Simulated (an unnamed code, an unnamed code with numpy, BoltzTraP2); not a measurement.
**Rb3SCl (invented, antiperovskite type): deformation potentials from strained cells**

Aim: how do the band edges of Rb3SCl (invented, antiperovskite type) move and split under small strains? The cell was relaxed beforehand at this level; its volume lies 17.8 % under that of the starting entry.

Main program and level: unnamed code; DFT PBE, scalar-relativistic, plane waves, PAW.

Report form: the programs' logs are mostly left out.

### Step 1. Starting point

It takes space group Pm-3m (No. 221, cubic). The conventional cell has a = 6.301 Å, b = 6.301 Å, c = 6.301 Å, α = 90.00°, β = 90.00°, γ = 90.00°. Nearest to Cl lie 12 Rb at 4.46 Å. S has 6 Rb at 3.15 Å nearest. Nearest to Rb lie 2 S at 3.15 Å. Farther neighbours and most contacts between anions are not listed.

### Step 2. Tighter thresholds

The runs that follow take small differences, which need a base closer to rest than an ordinary relaxation gives.

input.yaml

```yaml
crystal:
  lattice:
    - [6.3005866649, 0.0, 0.0]
    - [0.0, 6.3005866649, 0.0]
    - [0.0, 0.0, 6.3005866649]
  atoms:
    - { symbol: Cl, position: [0.0, 0.0, 0.0] }
    - { symbol: S, position: [0.5, 0.5, 0.5] }
    - { symbol: Rb, position: [0.5, 0.5, 0.0] }
    - { symbol: Rb, position: [0.5, 0.0, 0.5] }
    - { symbol: Rb, position: [0.0, 0.5, 0.5] }
kpoints:
  mp_grid: { grid: [4, 4, 4] }
hamiltonian:
  xc: pbe
scf:
  occupations: { method: fixed }
output:
  forces: true
  stress: true
  eigenvalues: true
relax:
  adjacent_minimum: "off"
  f_tol: 0.001
  max_steps: 60
  cell: { stress_tol: 0.01 }
```

Started as:

```bash
dft run input.yaml --threads 4 --pin off --max-ram 9216MiB --backend cpu --events-out ev --progress --plain --runs-dir out
```

It took 4.6 s on 4 threads of Arm Neoverse V2, shared host; peak memory 0.54 GiB.

Little changed from the start: no atom moved by 0.005 Å and no cell edge by 0.1 %.

This step gave:

| Property | Result |
| --- | --- |
| free energy | -11789.6121 eV |
| pressure | 6.28e-6 GPa |
| energy per atom | -2357.9224 eV |
| volume per atom | 49.89 Å³ |
| VBM k | 0, 0, 0 |
| CBM k | 0, 0, 0 |
| gap on the ground-state mesh | 1.408 eV |
| direct gap on the ground-state mesh | 1.408 eV |

### Step 3. Effective masses

Central differences along 13 directions give the curvature at each extremum. Two step lengths are used, which the caption names.

input.yaml

```yaml
crystal:
  lattice:
    - [6.2948550872, 0.0, 0.0]
    - [0.0, 6.2948550872, 0.0]
    - [0.0, 0.0, 6.2948550872]
  atoms:
    - { symbol: Cl, position: [0.0, 0.0, 0.0] }
    - { symbol: S, position: [0.5, 0.5, 0.5] }
    - { symbol: Rb, position: [0.5, 0.5, 0.0] }
    - { symbol: Rb, position: [0.5, 0.0, 0.5] }
    - { symbol: Rb, position: [0.0, 0.5, 0.5] }
kpoints:
  mp_grid: { grid: [4, 4, 4] }
hamiltonian:
  xc: pbe
scf:
  occupations: { method: gaussian, width: 0.01 }
  n_extra_bands: 11
output:
  eigenvalues: true
  eigenstates:
    kpoints:
      - [0.0, 0.0, 0.0]
      - [0.008014858, 0.0, 0.0]
      - [0.0, 0.008014858, 0.0]
      - [0.0, 0.0, 0.008014858]
      - [0.005667361, 0.005667361, 0.0]
      - [0.005667361, -0.005667361, 0.0]
      - [0.005667361, 0.0, 0.005667361]
      - [0.005667361, 0.0, -0.005667361]
      [... 98 more points cut here ...]
checkpoint:
  read: start.run
  write: ck
  compress: false
  write_wavefunctions: false
  write_every: 100000
```

The job ended after 9.9 s (4 threads; peak memory 0.69 GiB).

This step gave:

```
gap                             : 1.407 eV
least direct gap at the extrema : 1.407 eV
```

Principal masses from central differences at 0.008 and 0.03 1/Å; none where several bands meet, where no mass tensor could be fitted or where the gap at the point is too small for a parabola. Band extrema:

```tsv
band	point	k1	k2	k3	valleys in the zone	degeneracy	E - E_VBM (eV)	direct gap there (eV)	m1 (m_e)	m2 (m_e)	m3 (m_e)	DOS mass of one valley (m_e)	conductivity mass (m_e)	non-parabolicity (1/eV)
conduction	Γ	0	0	0	1	1	1.407	1.407	0.438	0.438	0.438	0.438	0.438	-
valence	Γ	0	0	0	1	3	0	1.407	-	-	-	-	-	-
```

The refined gap is 1.407 eV, within a few meV of the value on the ground-state mesh. The valence top is threefold here, which spin–orbit coupling would split.

### Step 4. Strained cell: uniform, +0.5 %

Uniform scaling of the cell gives the volume potentials and the stiffness against it.

The cell differs from the one that the last finished run ended in (a 6.295 → 6.326 Å, b 6.295 → 6.326 Å, c 6.295 → 6.326 Å).

input.yaml

```yaml
crystal:
  lattice:
    - [6.3263293626, 0.0, 0.0]
    - [0.0, 6.3263293626, 0.0]
    - [0.0, 0.0, 6.3263293626]
  atoms:
    - { symbol: Cl, position: [0.0, 0.0, 0.0] }
    - { symbol: S, position: [0.5, 0.5, 0.5] }
    - { symbol: Rb, position: [0.5, 0.5, 0.0] }
    - { symbol: Rb, position: [0.5, 0.0, 0.5] }
    - { symbol: Rb, position: [0.0, 0.5, 0.5] }
kpoints:
  mp_grid: { grid: [4, 4, 4] }
hamiltonian:
  xc: pbe
scf:
  occupations: { method: gaussian, width: 0.01 }
  n_extra_bands: 9
output:
  forces: true
  stress: true
  eigenvalues: true
  eigenstates: { kpoints: [[0.0, 0.0, 0.0], [0.0, 0.0, 0.0]] }
  write_potential: true
  volumetric_format: npy
```

The job ended after 1.6 s (4 threads; peak memory 0.54 GiB).

From the run's Fermi level; bands 1 to 20 are filled. Levels at the listed points:

```tsv
k1	k2	k3	band 18 (eV)	band 19 (eV)	band 20 (eV)	band 21 (eV)	band 22 (eV)	band 23 (eV)
0	0	0	-0.7057	-0.7057	-0.7057	0.7057	2.794	2.794
0	0	0	-0.7057	-0.7057	-0.7057	0.7057	2.794	2.794
```

The pressure is -0.15 GPa.

The run ends at a pressure of -0.15 GPa.

### Step 5. Strained cell: uniform, -0.5 %

The same strain reversed: the difference of the two runs gives the linear term.

The cell differs from the one that the last finished run ended in (a 6.326 → 6.263 Å, b 6.326 → 6.263 Å, c 6.326 → 6.263 Å).

input.yaml: that of step 4 with these lines changed.

```diff
@@ -2,5 +2,5 @@
   lattice:
-    - [6.3263293626, 0.0, 0.0]
-    - [0.0, 6.3263293626, 0.0]
-    - [0.0, 0.0, 6.3263293626]
+    - [6.2633808117, 0.0, 0.0]
+    - [0.0, 6.2633808117, 0.0]
+    - [0.0, 0.0, 6.2633808117]
   atoms:
```

Elapsed: 1.6 s, on 4 threads; peak memory 0.53 GiB; 5.7 s of CPU time.

From the run's Fermi level; bands 1 to 20 are filled. Levels at the listed points:

```tsv
k1	k2	k3	band 18 (eV)	band 19 (eV)	band 20 (eV)	band 21 (eV)	band 22 (eV)	band 23 (eV)
0	0	0	-0.7018	-0.7018	-0.7018	0.7018	2.782	2.782
0	0	0	-0.7018	-0.7018	-0.7018	0.7018	2.782	2.782
```

The pressure is 0.16 GPa.

The run ends at a pressure of 0.16 GPa.

### Step 6. Strained cell: along z, +0.5 %

A stretch along z lowers the symmetry: it can split degenerate edges and shift valleys on the z axis against those on x and y.

The cell differs from the one that the last finished run ended in (a 6.263 → 6.295 Å, b 6.263 → 6.295 Å, c 6.263 → 6.326 Å).

input.yaml: that of step 5 with these lines changed.

```diff
@@ -2,5 +2,5 @@
   lattice:
-    - [6.2633808117, 0.0, 0.0]
-    - [0.0, 6.2633808117, 0.0]
-    - [0.0, 0.0, 6.2633808117]
+    - [6.2948550872, 0.0, 0.0]
+    - [0.0, 6.2948550872, 0.0]
+    - [0.0, 0.0, 6.3263293626]
   atoms:
```

It took 2.5 s on 4 threads; peak memory 0.56 GiB.

From the run's Fermi level; bands 1 to 20 are filled. Levels at the listed points:

```tsv
k1	k2	k3	band 18 (eV)	band 19 (eV)	band 20 (eV)	band 21 (eV)	band 22 (eV)	band 23 (eV)
0	0	0	-0.7209	-0.7013	-0.7013	0.7012	2.778	2.796
0	0	0	-0.7209	-0.7013	-0.7013	0.7012	2.778	2.796
```

At this level the gap is 1.40 eV on the k-mesh of the self-consistent run, which can miss the band edges.

### Step 7. Strained cell: along z, -0.5 %

The opposite sign, so that central differences cancel the even orders.

The cell differs from the one that the last finished run ended in (c 6.326 → 6.263 Å).

input.yaml: that of step 6 with these lines changed.

```diff
@@ -4,3 +4,3 @@
     - [0.0, 6.2948550872, 0.0]
-    - [0.0, 0.0, 6.3263293626]
+    - [0.0, 0.0, 6.2633808117]
   atoms:
```

The job ended after 2.5 s (4 threads; peak memory 0.56 GiB; 9.2 s of CPU time).

From the run's Fermi level; bands 1 to 20 are filled. Levels at the listed points:

```tsv
k1	k2	k3	band 18 (eV)	band 19 (eV)	band 20 (eV)	band 21 (eV)	band 22 (eV)	band 23 (eV)
0	0	0	-0.7169	-0.7169	-0.6964	0.6964	2.77	2.789
0	0	0	-0.7169	-0.7169	-0.6964	0.6964	2.77	2.789
```

The run ends at a pressure of 0.05 GPa.

### Step 8. Strained cell: shear along [111], +0.5 %

A shear along [111] gives the trigonal potential and C44.

The cell differs from the one that the last finished run ended in (c 6.263 → 6.295 Å, α 90.0 → 89.4°, β 90.0 → 89.4°, γ 90.0 → 89.4°).

input.yaml: that of step 7 with these lines changed.

```diff
@@ -2,5 +2,5 @@
   lattice:
-    - [6.2948550872, 0.0, 0.0]
-    - [0.0, 6.2948550872, 0.0]
-    - [0.0, 0.0, 6.2633808117]
+    - [6.2948550872, 0.0314742754, 0.0314742754]
+    - [0.0314742754, 6.2948550872, 0.0314742754]
+    - [0.0314742754, 0.0314742754, 6.2948550872]
   atoms:
```

Run time: 1.9 s. Hardware: 4 threads; peak memory 0.55 GiB.

From the run's Fermi level; bands 1 to 20 are filled. Levels at the listed points:

```tsv
k1	k2	k3	band 18 (eV)	band 19 (eV)	band 20 (eV)	band 21 (eV)	band 22 (eV)	band 23 (eV)
0	0	0	-0.7044	-0.7036	-0.7036	0.7036	2.788	2.788
0	0	0	-0.7044	-0.7036	-0.7036	0.7036	2.788	2.788
```

The run ends at a pressure of 0.00 GPa.

### Step 9. Strained cell: shear along [111], -0.5 %

The cell differs from the one that the last finished run ended in (α 89.4 → 90.6°, β 89.4 → 90.6°, γ 89.4 → 90.6°).

input.yaml: that of step 8 with these lines changed.

```diff
@@ -2,5 +2,5 @@
   lattice:
-    - [6.2948550872, 0.0314742754, 0.0314742754]
-    - [0.0314742754, 6.2948550872, 0.0314742754]
-    - [0.0314742754, 0.0314742754, 6.2948550872]
+    - [6.2948550872, -0.0314742754, -0.0314742754]
+    - [-0.0314742754, 6.2948550872, -0.0314742754]
+    - [-0.0314742754, -0.0314742754, 6.2948550872]
   atoms:
```

The job ended after 1.9 s (4 threads; peak memory 0.55 GiB).

From the run's Fermi level; bands 1 to 20 are filled. Levels at the listed points:

```tsv
k1	k2	k3	band 18 (eV)	band 19 (eV)	band 20 (eV)	band 21 (eV)	band 22 (eV)	band 23 (eV)
0	0	0	-0.7044	-0.7044	-0.7033	0.7033	2.788	2.788
0	0	0	-0.7044	-0.7044	-0.7033	0.7033	2.788	2.788
```

The run ends at a pressure of 0.00 GPa.

### Step 10. Deformation potentials

Levels of different cells share no zero. Differences between bands need none; single edges are taken against the potential at the nuclei and a deep semicore band.

This step: DFT PBE, scalar-relativistic, plane waves, PAW (unnamed code with numpy post-processing).

Numbers from this step:

```
bulk modulus                            : 10.6 GPa
conduction volume potential             : 1.148 eV, from the deepest semicore band
valence volume potential                : 0.887 eV, from the deepest semicore band
C11                                     : 28.3 GPa
C12                                     : 1.7 GPa
C44                                     : 2.7 GPa
shear deformation potential b           : -1.338 eV (Bir-Pikus, valence band at Γ)
shear deformation potential d           : -0.037 eV (Bir-Pikus, valence band at Γ)
effective acoustic potentials           : 1.15, 2.43 eV, electrons and holes, as the scattering model takes them: the volume part, with a shear part where a uniaxial potential or b and d were obtained; below cubic symmetry the r.m.s. over the strain directions that were run, each counted once
volume deformation potential of the gap : 0.26 eV, dE_gap/dlnV
pressure coefficient of the gap         : -24.6 meV/GPa
```

Central differences at +-0.005; hydro per unit volume strain; trig: xy = yz = xz; mean over a degenerate set; potential at the nuclei: smooth potential under a Gaussian of 0.2 Å, mean over atoms; neither reference gives absolute potentials. Deformation, by row:

```tsv
strain	band	point	kx (Å⁻¹)	ky (Å⁻¹)	kz (Å⁻¹)	dE/d(strain), from the electrostatic potential at the nuclei (eV)	the same from the deepest semicore band (eV)	lowest branch less the mean (eV)	highest branch less the mean (eV)
hydro	conduction	Γ	0	0	0	0.432	1.148	-	-
hydro	valence	Γ	0	0	0	0.172	0.887	0	0
zz	conduction	Γ	0	0	0	0.424	1.66	-	-
zz	valence	Γ	0	0	0	0.161	1.397	-2.675	1.338
trig	conduction	Γ	0	0	0	0.002	0.007	-	-
trig	valence	Γ	0	0	0	-0.009	-0.005	-0.127	0.064
```

One per cent more volume, by uniform scaling, moves the gap of 1.41 eV by +3 meV.

### Step 11. Results

| Property | Result |
| --- | --- |
| bulk modulus | 10.6 GPa |
| conduction volume potential | 1.148 eV, from the deepest semicore band |
| valence volume potential | 0.887 eV, from the deepest semicore band |
| C11 | 28.3 GPa |
| C12 | 1.7 GPa |
| C44 | 2.7 GPa |
| shear deformation potential b | -1.338 eV (Bir-Pikus, valence band at Γ) |
| shear deformation potential d | -0.037 eV (Bir-Pikus, valence band at Γ) |
| effective acoustic potentials | 1.15, 2.43 eV, electrons and holes, as the scattering model takes them: the volume part, with a shear part where a uniaxial potential or b and d were obtained; below cubic symmetry the r.m.s. over the strain directions that were run, each counted once |
| volume deformation potential of the gap | 0.26 eV, dE_gap/dlnV |
| pressure coefficient of the gap | -24.6 meV/GPa |

In words: The gap changes by 0.26 eV per unit of uniform volume strain, and by -25 meV per GPa of hydrostatic pressure. The gap hardly moves with uniform scaling of the cell. Differences between bands need no reference. Shifts of a single edge depend on the reference, and neither one used here is absolute. Spin–orbit coupling is left out, which can shift and split bands of the heavier elements. The structure was built on a prototype and is not known to exist; its stability against other structures was not tested. A zone-centre mode is imaginary: this structure is unstable and would distort.

[Launcher and loader lines and one remark on files are left out of these logs.]

[Logs are printed without paths, hosts, clocks, repeated set-up lines and the standing remarks that a program may print on its own settings, such as how far it seeks lower states.]

[Hosts, paths, dates, database ids (printed as entryN), source tags and the programs' standing remarks are cut or masked in the printed files.]
